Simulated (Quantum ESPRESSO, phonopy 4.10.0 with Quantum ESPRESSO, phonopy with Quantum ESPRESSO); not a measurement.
# WSe2, 2 layers: zone-centre modes from displaced atoms

Is this structure of WSe2, 2 layers stable at the zone centre?

Calculated with Quantum ESPRESSO 7.5; DFT PBEsol+D3, plane waves, GBRV ultrasoft pseudopotentials (first level).

## Step 1: Set-up

The cell holds 6 atoms: 2 W and 4 Se. Its edges and angles: a = 3.280 Å, b = 3.280 Å, c = 24.840 Å, α = 90.0°, β = 90.0°, γ = 120.0°. Vacuum lies along c.

Structure file:

```
CELL_PARAMETERS angstrom
1.64000 -2.84056 0.00000
1.64000 2.84056 0.00000
0.00000 0.00000 24.84000
ATOMIC_POSITIONS crystal
W 0.33333 0.66667 0.36957
W 0.66667 0.33333 0.63043
Se 0.66667 0.33333 0.43720
Se 0.66667 0.33333 0.30193
Se 0.33333 0.66667 0.69807
Se 0.33333 0.66667 0.56280
```

## Step 2: The level's own cell, Quantum ESPRESSO PBEsol+D3

A level has its own equilibrium cell, which is sought here; levels that aren't relaxed below take the first one's cell. Plane waves with GBRV ultrasoft potentials: the basis doesn't move with the atoms and converges with the cutoff.

The input, relax.py:

```python
import os
import numpy as np
from ase.io import read, write
from ase.calculators.espresso import Espresso, EspressoProfile
from ase.constraints import FixSymmetry
from ase.optimize import BFGS
from ase.filters import FrechetCellFilter

def calculator(label):
    return Espresso(profile=EspressoProfile(command='mpirun -n 4 pw.x -nk 4', pseudo_dir=os.path.abspath('pseudo')), directory=label,
                    pseudopotentials={'W': 'W.upf', 'Se': 'Se.upf'}, kpts=(9, 9, 1),
                    input_data=dict(ecutwfc=54.0, ecutrho=324.0, occupations='smearing', smearing='gaussian', degauss=0.002, conv_thr=1e-10,
                                    mixing_beta=0.7, electron_maxstep=200, tprnfor=True, tstress=True, vdw_corr='dft-d3', dftd3_version=3))

atoms = read('POSCAR')
atoms.set_constraint(FixSymmetry(atoms, symprec=1e-3))
atoms.calc = calculator('relax')
opt = BFGS(FrechetCellFilter(atoms, mask=[1, 1, 0, 0, 0, 1]), trajectory='relax.traj')
if not opt.run(fmax=0.002, steps=80):
    raise RuntimeError('relaxation not converged')
print('cell', atoms.cell.cellpar().round(4), 'volume per atom', round(atoms.get_volume() / len(atoms), 4))
```

The input, POSCAR:

```
W  Se
 1.0000000000000000
     1.6399999999999999   -2.8405633244129582    0.0000000000000000
     1.6399999999999999    2.8405633244129582    0.0000000000000000
     0.0000000000000000    0.0000000000000000   24.8399999999999999
 W   Se 
   2   4
Direct
  0.3333333333333333  0.6666666666666666  0.3695652173913043
  0.6666666666666666  0.3333333333333333  0.6304347826086957
  0.6666666666666666  0.3333333333333333  0.4371980676328502
  0.6666666666666666  0.3333333333333333  0.3019323671497585
  0.3333333333333333  0.6666666666666666  0.6980676328502415
  0.3333333333333333  0.6666666666666666  0.5628019323671498
```

Launch:

```
$ python relax.py
```

Output:

```text
[banners, grids, parts of the stress and lines that vanish by symmetry left out]
[clock times left out]
Step          Energy          fmax
BFGS:    0    -6689.275402        0.333687
BFGS:    1    -6689.280254        0.282911
BFGS:    2    -6689.287988        0.106186
BFGS:    3    -6689.288752        0.107756
[...]
BFGS:   13    -6689.295340        0.004900
BFGS:   14    -6689.295342        0.000251
cell [  3.2534   3.2534  24.84    90.      90.     120.    ] volume per atom 37.9485
```

Wall time 14 min (4 MPI ranks of Arm Neoverse V1, shared host).

Relaxation path:

| step | energy less that of the first step (eV) | largest force (eV/Å) | volume (Å³) |
| --- | --- | --- | --- |
| 1 | 0.0000 | 0.2244 | 231.44 |
| 2 | -0.0049 | 0.1532 | 231.07 |
| 3 | -0.0126 | 0.1062 | 229.65 |
| 4 | -0.0134 | 0.1078 | 229.44 |
| 5 | -0.0174 | 0.0412 | 227.44 |
| 6 | -0.0175 | 0.0204 | 227.44 |
| 7 | -0.0175 | 0.0186 | 227.46 |
| 8 | -0.0176 | 0.0327 | 227.47 |
| 9 | -0.0178 | 0.0598 | 227.49 |
| 10 | -0.0181 | 0.0926 | 227.53 |
| 11 | -0.0187 | 0.1173 | 227.60 |
| 12 | -0.0194 | 0.1005 | 227.68 |
| 13 | -0.0198 | 0.0439 | 227.72 |
| 14 | -0.0199 | 0.0049 | 227.70 |
| 15 | -0.0199 | 0.0003 | 227.69 |

| cell as run | before | after | change |
| --- | --- | --- | --- |
| a (Å) | 3.280 | 3.253 | -0.8 % |
| b (Å) | 3.280 | 3.253 | -0.8 % |

The atoms that moved most (Å, along periodic axes as changes of fractional coordinates times the final cell, across vacuum about the mean position):

| atom | dx | dy | dz | length |
| --- | --- | --- | --- | --- |
| Se4 | 0.000 | 0.000 | 0.059 | 0.059 |
| Se5 | 0.000 | 0.000 | -0.059 | 0.059 |
| W1 | 0.000 | 0.000 | 0.057 | 0.057 |
| W2 | 0.000 | 0.000 | -0.057 | 0.057 |
| Se6 | 0.000 | 0.000 | -0.055 | 0.055 |
| Se3 | 0.000 | 0.000 | 0.055 | 0.055 |

Final coordinates:

```cif
data_structure
_symmetry_space_group_name_H-M 'P 1'
_symmetry_Int_Tables_number 1
_cell_length_a 3.2534
_cell_length_b 3.2534
_cell_length_c 24.8400
_cell_angle_alpha 90.000
_cell_angle_beta 90.000
_cell_angle_gamma 120.000
_cell_volume 227.69
loop_
_atom_site_label
_atom_site_type_symbol
_atom_site_fract_x
_atom_site_fract_y
_atom_site_fract_z
_atom_site_occupancy
W1 W 0.33333 0.66667 0.37185 1
W2 W 0.66667 0.33333 0.62815 1
Se3 Se 0.66667 0.33333 0.43940 1
Se4 Se 0.66667 0.33333 0.30432 1
Se5 Se 0.33333 0.66667 0.69568 1
Se6 Se 0.33333 0.66667 0.56060 1
```

Numbers from this step:

| Property | Result |
| --- | --- |
| area per atom | 1.528 Å² |

The cutoff is raised for this step, since the stress converges more slowly than the forces and a low one would shrink the cell.

## Step 3: Forces on displaced atoms, Quantum ESPRESSO PBEsol+D3 (own cell)

At the zone centre all cells move alike, so single atoms of the unit cell are moved, by 0.02 Å along the few directions that symmetry leaves unlike. In this tall cell the chosen directions point almost along c, so the in-plane shifts are only some thousandths of an Å and the in-plane and shear modes carry more noise.

The input, forces.py:

```python
import os
import numpy as np
from ase.io import read, write
from ase.calculators.espresso import Espresso, EspressoProfile
from glob import glob

def calculator(label):
    return Espresso(profile=EspressoProfile(command='mpirun -n 4 pw.x -nk 4', pseudo_dir=os.path.abspath('pseudo')), directory=label,
                    pseudopotentials={'W': 'W.upf', 'Se': 'Se.upf'}, kpts=(9, 9, 1),
                    input_data=dict(ecutwfc=40.0, ecutrho=240.0, occupations='smearing', smearing='gaussian', degauss=0.002, conv_thr=1e-10,
                                    mixing_beta=0.7, electron_maxstep=200, tprnfor=True, tstress=False, vdw_corr='dft-d3', dftd3_version=3))

forces = []
for name in sorted(glob('POSCAR-*')):
    atoms = read(name, format='vasp')
    atoms.calc = calculator(name.replace('POSCAR', 'disp'))
    forces.append(atoms.get_forces())
    print(name, 'energy', round(atoms.get_potential_energy(), 6), 'eV  largest force', round(float(abs(forces[-1]).max()), 5), 'eV/A', flush=True)
np.save('forces.npy', np.array(forces))
```

The input, POSCAR:

```
W  Se
 1.0000000000000000
     1.6266783894994861   -2.8174896181874249    0.0000000000000000
     1.6266783894994852    2.8174896181874245    0.0000000000000000
     0.0000000000000000    0.0000000000000000   24.8399999999999963
 W   Se 
   2   4
Direct
  0.3333333333333333  0.6666666666666666  0.3718518000000000
  0.6666666666666666  0.3333333333333333  0.6281482000000000
  0.6666666666666666  0.3333333333333333  0.4394035000000000
  0.6666666666666666  0.3333333333333333  0.3043212000000000
  0.3333333333333333  0.6666666666666666  0.6956788000000000
  0.3333333333333333  0.6666666666666666  0.5605965000000001
```

The input, displace.py:

```python
import phonopy
from phonopy.interface.calculator import read_crystal_structure, write_supercells_with_displacements

cell, info = read_crystal_structure('POSCAR', interface_mode='vasp')
ph = phonopy.Phonopy(cell, supercell_matrix=[1, 1, 1], primitive_matrix='P')
ph.generate_displacements(distance=0.02)
write_supercells_with_displacements('vasp', ph.supercell, ph.supercells_with_displacements)
ph.save('phonopy_disp.yaml')
print(len(ph.supercells_with_displacements), 'displaced supercells of', len(ph.supercell), 'atoms')
```

Launch:

```
$ python displace.py
$ python forces.py
```

Output:

```text
POSCAR-001 energy -6689.135152 eV  largest force 0.59886 eV/A
POSCAR-002 energy -6689.135128 eV  largest force 0.59973 eV/A
POSCAR-003 energy -6689.138 eV  largest force 0.31791 eV/A
POSCAR-004 energy -6689.137662 eV  largest force 0.34476 eV/A
POSCAR-005 energy -6689.137672 eV  largest force 0.34404 eV/A
POSCAR-006 energy -6689.138024 eV  largest force 0.31605 eV/A
```

The job ended after 8.8 min (4 MPI ranks).

The largest force components lie between 0.32 and 0.60 eV/Å. The forces are taken at 40 Ry, well under the cutoff of the relaxation, so they carry a larger basis error.

## Step 4: From forces to phonons, Quantum ESPRESSO PBEsol+D3 (own cell)

Forces over shifts give the constants, symmetry fills in the rest, and the drift of the forces is removed so that the acoustic modes vanish at Γ.

The input, phonons.py:

```python
import numpy as np
import phonopy

ph = phonopy.load('phonopy_disp.yaml', produce_fc=False, is_nac=False)
f = np.load('forces.npy')
ph.forces = f - f.mean(axis=1, keepdims=True)
ph.produce_force_constants()
ph.symmetrize_force_constants()
ph.run_qpoints([[0, 0, 0]])
print('THz', np.round(ph.qpoints.frequencies[0], 3))
ph.set_irreps([0, 0, 0], degeneracy_tolerance=0.05)
ph.show_irreps()
```

Launch:

```
$ python phonons.py
```

Output:

```text
THz [-0.    -0.     0.     0.564  0.564  0.853  5.241  5.241  5.269  5.269
  7.461  7.47   7.47   7.475  7.475  7.522  9.311  9.336]

-------------------------------
  Irreducible representations
-------------------------------
q-point: [0. 0. 0.]
Point group: -3m
Point group at q-point: -3m

Original rotation matrices:

     1         2         3         4         5         6
 --------  --------  --------  --------  --------  --------
  1  0  0  -1  0  0   0 -1  0   0  1  0  -1  1  0   1 -1  0
  0  1  0   0 -1  0   1 -1  0  -1  1  0  -1  0  0   1  0  0
  0  0  1   0  0 -1   0  0  1   0  0 -1   0  0  1   0  0 -1

     7         8         9        10        11        12
 --------  --------  --------  --------  --------  --------
  0  1  0   0 -1  0   1 -1  0  -1  1  0  -1  0  0   1  0  0
  1  0  0  -1  0  0   0 -1  0   0  1  0  -1  1  0   1 -1  0
  0  0 -1   0  0  1   0  0 -1   0  0  1   0  0 -1   0  0  1

Transformation matrix:

 1.000  0.000  0.000
 0.000  1.000  0.000
 0.000  0.000  1.000

Rotation matrices after transformation matrix:

     E         i        C3        S6        C3        S6
 --------  --------  --------  --------  --------  --------
  1  0  0  -1  0  0   0 -1  0   0  1  0  -1  1  0   1 -1  0
  0  1  0   0 -1  0   1 -1  0  -1  1  0  -1  0  0   1  0  0
  0  0  1   0  0 -1   0  0  1   0  0 -1   0  0  1   0  0 -1

    C2'       sgd       C2'       sgd       C2'       sgd
 --------  --------  --------  --------  --------  --------
  0  1  0   0 -1  0   1 -1  0  -1  1  0  -1  0  0   1  0  0
  1  0  0  -1  0  0   0 -1  0   0  1  0  -1  1  0   1 -1  0
  0  0 -1   0  0  1   0  0 -1   0  0  1   0  0 -1   0  0  1

Character table:

  1 (  -0.000): Not found. Try adjusting tolerance value in IRREPS.
    ( 3,   0.0) ( 3, 180.0) ( 0,   0.0) ( 0,   0.0) ( 0,   0.0) ( 0,   0.0)
    ( 1, 180.0) ( 1,   0.0) ( 1, 180.0) ( 1,   0.0) ( 1, 180.0) ( 1,   0.0)

  4 (   0.564): Eg
    ( 2,   0.0) ( 2,   0.0) ( 1, 180.0) ( 1, 180.0) ( 1, 180.0) ( 1, 180.0)
    ( 0,   0.0) ( 0,   0.0) ( 0,   0.0) ( 0,   0.0) ( 0,   0.0) ( 0,   0.0)

  6 (   0.853): A1g
    ( 1,   0.0) ( 1,   0.0) ( 1,   0.0) ( 1,   0.0) ( 1,   0.0) ( 1,   0.0)
    ( 1,   0.0) ( 1,   0.0) ( 1,   0.0) ( 1,   0.0) ( 1,   0.0) ( 1,   0.0)

  7 (   5.241): Not found. Try adjusting tolerance value in IRREPS.
    ( 4,   0.0) ( 0,   0.0) ( 2, 180.0) ( 0,   0.0) ( 2, 180.0) ( 0,   0.0)
    ( 0,   0.0) ( 0,   0.0) ( 0,   0.0) ( 0,   0.0) ( 0,   0.0) ( 0,   0.0)

 11 (   7.461): Not found. Try adjusting tolerance value in IRREPS.
    ( 6,   0.0) ( 0,   0.0) ( 0,   0.0) ( 0,   0.0) ( 0,   0.0) ( 0,   0.0)
    ( 0,   0.0) ( 2,   0.0) ( 0,   0.0) ( 2,   0.0) ( 0,   0.0) ( 2,   0.0)

 17 (   9.311): Not found. Try adjusting tolerance value in IRREPS.
    ( 2,   0.0) ( 0,   0.0) ( 2,   0.0) ( 0,   0.0) ( 2,   0.0) ( 0,   0.0)
    ( 0,   0.0) ( 2,   0.0) ( 0,   0.0) ( 2,   0.0) ( 0,   0.0) ( 2,   0.0)
```

Worked out from the results:

```yaml
highest_optical_zone_centre_mode_no_lo_to_term: 311.4 cm⁻¹
lowest_optical_zone_centre_mode: 18.82 cm⁻¹
```

No LO-TO term; unit eigenvectors of the mass-weighted matrix. Modes at Γ, with each element's share of the kinetic energy:

| mode | frequency (cm⁻¹) | W % | Se % |
| --- | --- | --- | --- |
| 1 | 0.0 | 54 | 46 |
| 2 | 0.0 | 54 | 46 |
| 3 | 0.0 | 54 | 46 |
| 4 | 18.8 | 54 | 46 |
| 5 | 18.8 | 54 | 46 |
| 6 | 28.4 | 54 | 46 |
| 7 | 174.8 | 0 | 100 |
| 8 | 174.8 | 0 | 100 |
| 9 | 175.8 | 0 | 100 |
| 10 | 175.8 | 0 | 100 |
| 11 | 248.9 | 0 | 100 |
| 12 | 249.2 | 46 | 54 |
| 13 | 249.2 | 46 | 54 |
| 14 | 249.3 | 46 | 54 |
| 15 | 249.3 | 46 | 54 |
| 16 | 250.9 | 0 | 100 |
| 17 | 310.6 | 46 | 54 |
| 18 | 311.4 | 46 | 54 |

Displacements in mode 5 (18.8 cm⁻¹), the largest set to 1:
```
W1   0.98  0.26  0.00
W2  -0.98 -0.26  0.00
Se3  0.97  0.26  0.00
Se4  1.00  0.27  0.00
Se5 -1.00 -0.27  0.00
Se6 -0.97 -0.26  0.00
```

Displacements in mode 18 (311.4 cm⁻¹), the largest set to 1:
```
W1   0.00  0.00  0.85
W2   0.00  0.00 -0.85
Se3  0.00  0.00 -1.00
Se4  0.00  0.00 -1.00
Se5  0.00  0.00  1.00
Se6  0.00  0.00  1.00
```

The lowest optical mode at Γ lies at 19 cm⁻¹. The 3 lowest optical modes, in which whole layers slide or breathe, lie at 19 and 28 cm⁻¹.

## Step 5: Relaxing the cell, Quantum ESPRESSO LDA

A level has its own equilibrium cell, which is sought here; levels that aren't relaxed below take the first one's cell. Plane waves with JTH PAW potentials: the basis doesn't move with the atoms and converges with the cutoff.

The potential files change with the level, under the same file names as before.

This step: DFT LDA, scalar-relativistic, plane waves, JTH PAW pseudopotentials (Quantum ESPRESSO 7.5).

relax.py: that of step 2 with these lines changed.

```diff
@@ -11,4 +11,4 @@
                     pseudopotentials={'W': 'W.upf', 'Se': 'Se.upf'}, kpts=(9, 9, 1),
-                    input_data=dict(ecutwfc=54.0, ecutrho=324.0, occupations='smearing', smearing='gaussian', degauss=0.002, conv_thr=1e-10,
-                                    mixing_beta=0.7, electron_maxstep=200, tprnfor=True, tstress=True, vdw_corr='dft-d3', dftd3_version=3))
+                    input_data=dict(ecutwfc=54.0, ecutrho=270.0, occupations='smearing', smearing='gaussian', degauss=0.002, conv_thr=1e-10,
+                                    mixing_beta=0.7, electron_maxstep=200, tprnfor=True, tstress=True))
```

POSCAR is that of step 3.

Launch:

```
$ python relax.py
```

Output:

```text
[banners, grids, parts of the stress and lines that vanish by symmetry left out]
[clock times left out]
Step          Energy          fmax
BFGS:    0   -30134.568915        0.249063
BFGS:    1   -30134.571971        0.167906
BFGS:    2   -30134.575075        0.020412
BFGS:    3   -30134.575097        0.011186
[...]
BFGS:   14   -30134.575338        0.002816
BFGS:   15   -30134.575342        0.000939
cell [  3.2501   3.2501  24.84    90.      90.     120.    ] volume per atom 37.8729
```

It took 9.9 min on 4 MPI ranks.

Step by step:

| step | energy less that of the first step (eV) | largest force (eV/Å) | volume (Å³) |
| --- | --- | --- | --- |
| 1 | 0.0000 | 0.2491 | 227.69 |
| 2 | -0.0031 | 0.1679 | 227.56 |
| 3 | -0.0062 | 0.0204 | 227.25 |
| 4 | -0.0062 | 0.0112 | 227.25 |
| 5 | -0.0062 | 0.0077 | 227.26 |
| 6 | -0.0062 | 0.0108 | 227.27 |
| 7 | -0.0062 | 0.0223 | 227.32 |
| 8 | -0.0062 | 0.0258 | 227.40 |
| 9 | -0.0062 | 0.0190 | 227.45 |
| 10 | -0.0062 | 0.0061 | 227.52 |
| 11 | -0.0063 | 0.0079 | 227.51 |
| 12 | -0.0063 | 0.0263 | 227.43 |
| 13 | -0.0064 | 0.0230 | 227.35 |
| 14 | -0.0064 | 0.0076 | 227.22 |
| 15 | -0.0064 | 0.0022 | 227.21 |
| 16 | -0.0064 | 0.0006 | 227.24 |

| cell as run | before | after | change |
| --- | --- | --- | --- |
| a (Å) | 3.253 | 3.250 | -0.1 % |
| b (Å) | 3.253 | 3.250 | -0.1 % |

The atoms that moved most (Å, along periodic axes as changes of fractional coordinates times the final cell, across vacuum about the mean position):

| atom | dx | dy | dz | length |
| --- | --- | --- | --- | --- |
| Se3 | 0.000 | 0.000 | -0.027 | 0.027 |
| Se6 | 0.000 | 0.000 | 0.027 | 0.027 |
| W2 | 0.000 | 0.000 | 0.017 | 0.017 |
| W1 | 0.000 | 0.000 | -0.017 | 0.017 |

The relaxed structure:

```xyz
6
Lattice="1.6251 -2.8147 0.0000 1.6251 2.8147 0.0000 0.0000 0.0000 24.8400" Properties=species:S:1:pos:R:3
W     1.6251    0.9382    9.2197
W     1.6251   -0.9382   15.6203
Se    1.6251   -0.9382   10.8880
Se    1.6251   -0.9382    7.5550
Se    1.6251    0.9382   17.2850
Se    1.6251    0.9382   13.9520
```

Numbers from this step:

| Property | Result |
| --- | --- |
| area per atom | 1.525 Å² |

The cutoff is raised for this step, since the stress converges more slowly than the forces and a low one would shrink the cell.

## Step 6: Forces on displaced atoms, Quantum ESPRESSO LDA (own cell)

In this tall cell the chosen directions point almost along c, so the in-plane shifts are only some thousandths of an Å and the in-plane and shear modes carry more noise.

forces.py: that of step 3 with these lines changed.

```diff
@@ -9,4 +9,4 @@
                     pseudopotentials={'W': 'W.upf', 'Se': 'Se.upf'}, kpts=(9, 9, 1),
-                    input_data=dict(ecutwfc=40.0, ecutrho=240.0, occupations='smearing', smearing='gaussian', degauss=0.002, conv_thr=1e-10,
-                                    mixing_beta=0.7, electron_maxstep=200, tprnfor=True, tstress=False, vdw_corr='dft-d3', dftd3_version=3))
+                    input_data=dict(ecutwfc=40.0, ecutrho=200.0, occupations='smearing', smearing='gaussian', degauss=0.002, conv_thr=1e-10,
+                                    mixing_beta=0.7, electron_maxstep=200, tprnfor=True, tstress=False))
```

The input, POSCAR:

```
W  Se
 1.0000000000000000
     1.6250584248068389   -2.8146837570332939    0.0000000000000000
     1.6250584248068394    2.8146837570332943    0.0000000000000000
     0.0000000000000000    0.0000000000000000   24.8399999999999963
 W   Se 
   2   4
Direct
  0.3333333333333333  0.6666666666666666  0.3711622999999999
  0.6666666666666666  0.3333333333333333  0.6288377000000001
  0.6666666666666666  0.3333333333333333  0.4383270000000000
  0.6666666666666666  0.3333333333333333  0.3041452000000000
  0.3333333333333333  0.6666666666666666  0.6958548000000000
  0.3333333333333333  0.6666666666666666  0.5616730000000000
```

displace.py is that of step 3.

Launch:

```
$ python displace.py
$ python forces.py
```

Output:

```text
POSCAR-001 energy -30134.528608 eV  largest force 0.6008 eV/A
POSCAR-002 energy -30134.528643 eV  largest force 0.59955 eV/A
POSCAR-003 energy -30134.531393 eV  largest force 0.32355 eV/A
POSCAR-004 energy -30134.531238 eV  largest force 0.34167 eV/A
POSCAR-005 energy -30134.531247 eV  largest force 0.34169 eV/A
POSCAR-006 energy -30134.531359 eV  largest force 0.32606 eV/A
```

Wall time 6.6 min (4 MPI ranks).

The largest force components lie between 0.32 and 0.60 eV/Å. The forces are taken at 40 Ry, well under the cutoff of the relaxation, so they carry a larger basis error.

(Continued in part 2 of 2.)

[Host names and launcher messages were left out of these logs when they were recorded.]

[Logs are printed without paths, hosts, clocks, repeated set-up lines and the standing remarks that a program may print on its own settings, such as how far it seeks lower states.]

[Hosts, paths, dates, database ids (printed as entryN), source tags and the programs' standing remarks are cut or masked in the printed files.]
